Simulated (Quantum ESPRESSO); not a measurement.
**Band extrema and thermoelectric coefficients of BN (6H polytype, cell built by hand)**

Aim: where do the bands of BN (6H polytype, cell built by hand) have their extrema, how heavy are electrons and holes, and what Seebeck coefficient follows?

Main program and level: Quantum ESPRESSO 7.5; DFT PBEsol, scalar-relativistic, plane waves, GBRV ultrasoft pseudopotentials.

### Step 1. The structure

It takes space group P6_3mc (No. 186, hexagonal). Conventional cell: a = 2.550 Å, b = 2.550 Å, c = 12.492 Å, α = 90.00°, β = 90.00°, γ = 120.00°. B has 4 N at 1.56 Å nearest. Nearest to B lie 4 N at 1.56 Å. Nearest to N lie 4 B at 1.56 Å. Nearest to N lie 4 B at 1.56 Å. Farther neighbours and most contacts between anions are not listed.

### Step 2. A first look on a coarse mesh

A cheap first run: it tells metal from semiconductor and sets the mesh and the occupations of what follows.

Contents of probe.in:

```
&control
   calculation = 'scf'
   prefix = 'x'
   outdir = './tmp'
   pseudo_dir = './pseudo'
   tprnfor = .true.
   tstress = .true.
   verbosity = 'high'
/
&system
   ibrav = 0
   nat = 12
   ntyp = 2
   ecutwfc = 45.0
   ecutrho = 270.0
   occupations = 'smearing'
   smearing = 'gaussian'
   degauss = 0.01
/
&electrons
   conv_thr = 1.0d-07
   mixing_beta = 0.7
   electron_maxstep = 100
/
ATOMIC_SPECIES
 B      10.8100  B.upf
 N      14.0070  N.upf
CELL_PARAMETERS angstrom
     2.550000000    0.000000000    0.000000000
    -1.275000000    2.208365000    0.000000000
     0.000000000    0.000000000   12.492398000
ATOMIC_POSITIONS crystal
 B      0.000000000   0.000000000   0.000000000
 B      0.333333000   0.666667000   0.166667000
 B      0.666667000   0.333333000   0.333333000
 B      0.000000000   0.000000000   0.500000000
 B      0.666667000   0.333333000   0.666667000
 B      0.333333000   0.666667000   0.833333000
 N      0.000000000   0.000000000   0.125000000
 N      0.333333000   0.666667000   0.291667000
 N      0.666667000   0.333333000   0.458333000
 N      0.000000000   0.000000000   0.625000000
 N      0.666667000   0.333333000   0.791667000
 N      0.333333000   0.666667000   0.958333000
K_POINTS automatic
 9 9 2 0 0 0
```

Started as:

```console
$ OMP_NUM_THREADS=1 mpirun -n 4 pw.x -nk 4 -in probe.in > probe.out
```

The log of the run:

```text
Program PWSCF v.7.5

     This program is part of the open-source Quantum ESPRESSO suite
     for quantum simulation of materials; please cite
         "P. Giannozzi et al., J. Phys.:Condens. Matter 21 395502 (2009);
         "P. Giannozzi et al., J. Phys.:Condens. Matter 29 465901 (2017);
         "P. Giannozzi et al., J. Chem. Phys. 152 154105 (2020);
     in publications or presentations arising from this work. More details at

     Message from routine setup:
     using ibrav=0 with symmetry is DISCOURAGED, use correct ibrav instead

     G-vector sticks info
     --------------------
     sticks:   dense  smooth     PW     G-vecs:    dense   smooth      PW
     Sum         433     295     91                35619    19391    3471

     Using Slab Decomposition

     bravais-lattice index     =            0
     lattice parameter (alat)  =       4.8188  a.u.
     unit-cell volume          =     474.7374 (a.u.)^3
     number of atoms/cell      =           12
     number of atomic types    =            2
     number of electrons       =        48.00
     number of Kohn-Sham states=           29
     kinetic-energy cutoff     =      45.0000  Ry
     charge density cutoff     =     270.0000  Ry
     scf convergence threshold =      1.0E-07
     mixing beta               =       0.7000
     number of iterations used =            8  plain     mixing
     Exchange-correlation= SLA  PW   PSX  PSC
                           (   1   4  10   8   0   0   0)

     celldm(1)=   4.818802  celldm(2)=   0.000000  celldm(3)=   0.000000
     celldm(4)=   0.000000  celldm(5)=   0.000000  celldm(6)=   0.000000

     crystal axes: (cart. coord. in units of alat)
               a(1) = (   1.000000   0.000000   0.000000 )
               a(2) = (  -0.500000   0.866025   0.000000 )
               a(3) = (   0.000000   0.000000   4.898980 )

     reciprocal axes: (cart. coord. in units 2 pi/alat)
               b(1) = (  1.000000  0.577350 -0.000000 )
               b(2) = (  0.000000  1.154700  0.000000 )
               b(3) = (  0.000000 -0.000000  0.204124 )

     PseudoPot. # 1 for B  read from file:
     ./pseudo/B.upf
     Pseudo is Ultrasoft + core correction, Zval =  3.0
     Using radial grid of  781 points,  4 beta functions with:
                l(1) =   0
                l(2) =   0
                l(3) =   1
                l(4) =   1
     Q(r) pseudized with  8 coefficients,  rinner =    1.100   1.100   1.100

     PseudoPot. # 2 for N  read from file:
     ./pseudo/N.upf
     Pseudo is Ultrasoft + core correction, Zval =  5.0
     Using radial grid of  729 points,  4 beta functions with:
                l(1) =   0
                l(2) =   0
                l(3) =   1
                l(4) =   1
     Q(r) pseudized with  8 coefficients,  rinner =    0.900   0.900   0.900

     atomic species   valence    mass     pseudopotential
     B                 3.00    10.81000     B ( 1.00)
     N                 5.00    14.00700     N ( 1.00)

     12 Sym. Ops. (no inversion) found ( 6 have fractional translation)

                                    s                        frac. trans.

      isym =  1     identity

 cryst.   s( 1) = (     1          0          0      )
                  (     0          1          0      )
                  (     0          0          1      )

 cart.    s( 1) = (  1.0000000  0.0000000  0.0000000 )
                  (  0.0000000  1.0000000  0.0000000 )
                  (  0.0000000  0.0000000  1.0000000 )

      isym =  2     180 deg rotation - cart. axis [0,0,1]

 cryst.   s( 2) = (    -1          0          0      )    f =(  0.0000000 )
                  (     0         -1          0      )       (  0.0000000 )
                  (     0          0          1      )       (  0.5000000 )

 cart.    s( 2) = ( -1.0000000  0.0000000  0.0000000 )    f =(  0.0000000 )
                  (  0.0000000 -1.0000000  0.0000000 )       (  0.0000000 )
                  (  0.0000000  0.0000000  1.0000000 )       (  2.4494898 )

      isym =  3      60 deg rotation - cryst. axis [0,0,1]

 cryst.   s( 3) = (     1          1          0      )    f =(  0.0000000 )
                  (    -1          0          0      )       (  0.0000000 )
                  (     0          0          1      )       (  0.5000000 )

 cart.    s( 3) = (  0.5000000 -0.8660253  0.0000000 )    f =(  0.0000000 )
                  (  0.8660255  0.5000000  0.0000000 )       (  0.0000000 )
                  (  0.0000000  0.0000000  1.0000000 )       (  2.4494898 )

      isym =  4      60 deg rotation - cryst. axis [0,0,-1]

 cryst.   s( 4) = (     0         -1          0      )    f =(  0.0000000 )
                  (     1          1          0      )       (  0.0000000 )
                  (     0          0          1      )       (  0.5000000 )

 cart.    s( 4) = (  0.5000000  0.8660253  0.0000000 )    f =(  0.0000000 )
                  ( -0.8660255  0.5000000  0.0000000 )       (  0.0000000 )
                  (  0.0000000  0.0000000  1.0000000 )       (  2.4494898 )

      isym =  5     120 deg rotation - cryst. axis [0,0,1]

 cryst.   s( 5) = (     0          1          0      )
                  (    -1         -1          0      )
                  (     0          0          1      )

 cart.    s( 5) = ( -0.5000000 -0.8660253  0.0000000 )
                  (  0.8660255 -0.5000000  0.0000000 )
                  (  0.0000000  0.0000000  1.0000000 )

      isym =  6     120 deg rotation - cryst. axis [0,0,-1]

 cryst.   s( 6) = (    -1         -1          0      )
                  (     1          0          0      )
                  (     0          0          1      )

 cart.    s( 6) = ( -0.5000000  0.8660253  0.0000000 )
                  ( -0.8660255 -0.5000000  0.0000000 )
                  (  0.0000000  0.0000000  1.0000000 )

      isym =  7     inv. 180 deg rotation - cart. axis [0,1,0]

 cryst.   s( 7) = (     1          0          0      )    f =(  0.0000000 )
                  (    -1         -1          0      )       (  0.0000000 )
                  (     0          0          1      )       (  0.5000000 )

 cart.    s( 7) = (  1.0000000  0.0000000  0.0000000 )    f =(  0.0000000 )
                  (  0.0000000 -1.0000000  0.0000000 )       (  0.0000000 )
                  (  0.0000000  0.0000000  1.0000000 )       (  2.4494898 )

      isym =  8     inv. 180 deg rotation - cart. axis [1,0,0]

 cryst.   s( 8) = (    -1          0          0      )
                  (     1          1          0      )
                  (     0          0          1      )

[...]
k = 0.1111 0.4491 0.0000 (  2435 PWs)   bands (ev):

[...]
occupation numbers
[...]
k = 0.1111 0.4491-0.1021 (  2436 PWs)   bands (ev):

[...]
occupation numbers
[...]
k = 0.1111 0.5774 0.0000 (  2430 PWs)   bands (ev):

[...]
occupation numbers
[...]
k = 0.1111 0.5774-0.1021 (  2440 PWs)   bands (ev):

[...]
occupation numbers
[...]
k = 0.2222 0.3849 0.0000 (  2437 PWs)   bands (ev):

[...]
occupation numbers
[...]
k = 0.2222 0.3849-0.1021 (  2424 PWs)   bands (ev):

[...]
occupation numbers
[...]
k = 0.2222 0.5132 0.0000 (  2425 PWs)   bands (ev):

[...]
17.9174  18.9174  19.3031  20.2347  20.9028

     occupation numbers
[...]
0.0000   0.0000   0.0000   0.0000   0.0000

          k = 0.2222 0.5132-0.1021 (  2424 PWs)   bands (ev):

[...]
18.4250  18.4250  19.5130  19.5130  21.6514

     occupation numbers
[...]
0.0000   0.0000   0.0000   0.0000   0.0000

          k = 0.3333 0.5774 0.0000 (  2409 PWs)   bands (ev):

[...]
18.2825  18.2825  18.9682  20.6151  21.9078

     occupation numbers
[...]
1.0000   1.0000   1.0000   1.0000   1.0000   1.0000   1.0000   1.0000
     1.0000   1.0000   1.0000   1.0000   1.0000   1.0000   1.0000   1.0000
     0.0000   0.0000   0.0000   0.0000   0.0000

          k = 0.3333 0.5774-0.1021 (  2418 PWs)   bands (ev):

    -3.6941  -3.6941  -3.6177  -3.6177  -3.5898  -3.5898   2.1990   2.1990
     2.3704   2.3704   2.7291   2.7291   3.9071   3.9071   4.4181   4.4181
     4.7800   4.7800   6.8605   6.8605   7.2694   7.2694   7.7554   7.7554
    18.4252  18.4252  19.6290  19.6290  21.0145

     occupation numbers
     1.0000   1.0000   1.0000   1.0000   1.0000   1.0000   1.0000   1.0000
     1.0000   1.0000   1.0000   1.0000   1.0000   1.0000   1.0000   1.0000
     1.0000   1.0000   1.0000   1.0000   1.0000   1.0000   1.0000   1.0000
     0.0000   0.0000   0.0000   0.0000   0.0000

     the Fermi energy is    14.8380 ev

!    total energy              =    -159.88429182 Ry
     estimated scf accuracy    <       0.00000010 Ry
     smearing contrib. (-TS)   =      -0.00000000 Ry
     internal energy E=F+TS    =    -159.88429182 Ry

     The total energy is F=E-TS. E is the sum of the following terms:
     one-electron contribution =      28.00450375 Ry
     hartree contribution      =      21.34043543 Ry
     xc contribution           =     -50.87045506 Ry
     ewald contribution        =    -158.35877593 Ry

     convergence has been achieved in  10 iterations

     Forces acting on atoms (cartesian axes, Ry/au):

     atom    1 type  1   force =     0.00000000   -0.00000000   -0.00457484
     atom    2 type  1   force =     0.00000000    0.00000000    0.00550332
     atom    3 type  1   force =     0.00000000   -0.00000000   -0.00049309
     atom    4 type  1   force =     0.00000000    0.00000000   -0.00457484
     atom    5 type  1   force =     0.00000000    0.00000000    0.00550332
     atom    6 type  1   force =     0.00000000    0.00000000   -0.00049309
     atom    7 type  2   force =     0.00000000    0.00000000    0.00709868
     atom    8 type  2   force =     0.00000000    0.00000000   -0.00024592
     atom    9 type  2   force =     0.00000000    0.00000000   -0.00728816
     atom   10 type  2   force =     0.00000000    0.00000000    0.00709868
     atom   11 type  2   force =    -0.00000000   -0.00000000   -0.00024592
     atom   12 type  2   force =     0.00000000   -0.00000000   -0.00728816
     The non-local contrib.  to forces
     atom    1 type  1   force =     0.00000000    0.00000000   -0.00292913
     atom    2 type  1   force =    -0.00000000    0.00000000   -0.00085308
     atom    3 type  1   force =     0.00000000   -0.00000000    0.00065585
     atom    4 type  1   force =     0.00000000   -0.00000000   -0.00292913
[...]
The ionic contribution  to forces
[...]
The local contribution  to forces
[...]
The core correction contribution to forces
[...]
The Hubbard contrib.    to forces
[...]
The SCF correction term to forces
[...]
atom    5 type  1   force =    -0.00000000    0.00000000   -0.00001538
     atom    6 type  1   force =     0.00000000   -0.00000000   -0.00001118
     atom    7 type  2   force =     0.00000000   -0.00000000    0.00000246
     atom    8 type  2   force =    -0.00000000    0.00000000   -0.00005403
     atom    9 type  2   force =     0.00000000   -0.00000000    0.00004828
     atom   10 type  2   force =    -0.00000000    0.00000000    0.00000246
     atom   11 type  2   force =     0.00000000   -0.00000000   -0.00005403
     atom   12 type  2   force =    -0.00000000    0.00000000    0.00004828

     Total force =     0.017608     Total SCF correction =     0.000113

     Computing stress (Cartesian axis) and pressure

          total   stress  (Ry/bohr**3)                   (kbar)     P=        7.25
  -0.00004400  -0.00000000  -0.00000000           -6.47       -0.00       -0.00
   0.00000000  -0.00004400  -0.00000000            0.00       -6.47       -0.00
  -0.00000000  -0.00000000   0.00023581           -0.00       -0.00       34.69

     kinetic stress (kbar)  18689.53     -0.00      0.00
                               -0.00  18689.53      0.00
                                0.00      0.00  18710.94

     local   stress (kbar)  -3619.68      0.00      0.00
                                0.00  -3619.68     -0.00
                                0.00     -0.00  -3921.94

     nonloc. stress (kbar)   3767.00     -0.00     -0.00
                               -0.00   3767.00     -0.00
                               -0.00     -0.00   3764.74

     hartree stress (kbar)   2173.58     -0.00     -0.00
                               -0.00   2173.58      0.00
                               -0.00      0.00   2265.52

     exc-cor stress (kbar)  -2565.52     -0.00     -0.00
                               -0.00  -2565.52      0.00
                               -0.00      0.00  -2565.05

     corecor stress (kbar)  -2017.46     -0.00      0.00
                               -0.00  -2017.46     -0.00
                                0.00     -0.00  -2017.33

     ewald   stress (kbar) -16433.92     -0.00     -0.00
                               -0.00 -16433.92      0.00
                               -0.00      0.00 -16202.20

     hubbard stress (kbar)      0.00      0.00      0.00
                                0.00      0.00      0.00
                                0.00      0.00      0.00

     DFT-D   stress (kbar)      0.00      0.00      0.00
[...]
XDM     stress (kbar)      0.00      0.00      0.00
[...]
dft-nl  stress (kbar)      0.00      0.00      0.00
                                0.00      0.00      0.00
                                0.00      0.00      0.00

     TS-vdW  stress (kbar)      0.00      0.00      0.00
                                0.00      0.00      0.00
                                0.00      0.00      0.00

     MDB     stress (kbar)      0.00      0.00      0.00
                                0.00      0.00      0.00
                                0.00      0.00      0.00

     3D-RISM stress (kbar)      0.00      0.00      0.00
                                0.00      0.00      0.00
                                0.00      0.00      0.00

     Writing all to output data dir ./tmp/x.save/ :
     XML data file, charge density, pseudopotentials, collected wavefunctions

   JOB DONE.
```

Elapsed: 11 s, on 4 MPI ranks of Arm Neoverse V2, shared host; peak memory 0.08 GiB.

This step gave:

- free energy: -2175.3366 eV
- energy per atom: -181.2781 eV
- volume per atom: 5.862 Å³
- pressure: 0.725 GPa
- gap on the ground-state mesh: 5.163 eV

Force by atom:

```
atom  x (eV/Å)  y (eV/Å)  z (eV/Å)   size
  B1     0.000     0.000    -0.118  0.118
  B2     0.000     0.000     0.141  0.141
  B3     0.000     0.000    -0.013  0.013
  B4     0.000     0.000    -0.118  0.118
  B5     0.000     0.000     0.141  0.141
  B6     0.000     0.000    -0.013  0.013
  N7     0.000     0.000     0.183  0.183
  N8     0.000     0.000    -0.006  0.006
  N9     0.000     0.000    -0.187  0.187
 N10     0.000     0.000     0.183  0.183
 N11     0.000     0.000    -0.006  0.006
 N12     0.000     0.000    -0.187  0.187
```

The cell starts near rest (0.7 GPa), and the mesh shows a gap of 5.16 eV.

(Continued in part 2 of 7.)

[Launcher and loader lines and one remark on files are left out of these logs.]

[Logs are printed without paths, hosts, clocks, repeated set-up lines and the standing remarks that a program may print on its own settings, such as how far it seeks lower states.]

[Hosts, paths, dates, database ids (printed as entryN), source tags and the programs' standing remarks are cut or masked in the printed files.]
